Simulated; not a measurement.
# Calculated records

```cif
data_rh
_symmetry_space_group_name_H-M 'P 1'
_symmetry_Int_Tables_number 1
_cell_length_a 14.4600
_cell_length_b 14.4600
_cell_length_c 3.8117
_cell_angle_alpha 90.000
_cell_angle_beta 90.000
_cell_angle_gamma 90.000
_cell_volume 797.00
loop_
_atom_site_label
_atom_site_type_symbol
_atom_site_fract_x
_atom_site_fract_y
_atom_site_fract_z
_atom_site_occupancy
Rh1 Rh 0.25100 0.50000 0.00000 1
Rh2 Rh 0.37461 0.37461 0.00000 1
Rh3 Rh 0.37461 0.62539 0.00000 1
Rh4 Rh 0.50000 0.25100 0.00000 1
Rh5 Rh 0.50000 0.50000 0.00000 1
Rh6 Rh 0.50000 0.74900 0.00000 1
Rh7 Rh 0.62539 0.37461 0.00000 1
Rh8 Rh 0.62539 0.62539 0.00000 1
Rh9 Rh 0.74900 0.50000 0.00000 1
Rh10 Rh 0.36517 0.50000 0.50000 1
Rh11 Rh 0.50000 0.36517 0.50000 1
Rh12 Rh 0.50000 0.63483 0.50000 1
Rh13 Rh 0.63483 0.50000 0.50000 1
_calc_subject 'Rh wire along [100], 13 atoms a period: bands along the axis'
_calc_method 'DFT PBE, plane waves, PAW; relaxation of a wire's period; PAW set soft_1 (and 1 further level or step)'
_calc_program 'unnamed code'
_calc_settings_of_one_run 'cutoff 420 eV, 1×1×21 k-mesh, Fermi-Dirac occupations, smearing width 0.05 eV, PAW set soft 1'
_calc_cost '2 runs, 4.9 min in all on 4 threads of Arm Neoverse V1, shared host (the runs of this entry)'
_calc_notes 'Values taken over the cell’s volume include its vacuum.'
_calc_cell_length_pbe '3.812 Å'
_calc_ballistic_conductance_by_band_crossings_a_lower_bound_pbe '4 G₀'
```

[Logs are printed without paths, hosts, clocks, repeated set-up lines and the standing remarks that a program may print on its own settings, such as how far it seeks lower states.]

[Hosts, paths, dates, database ids (printed as entryN), source tags and the programs' standing remarks are cut or masked in the printed files.]
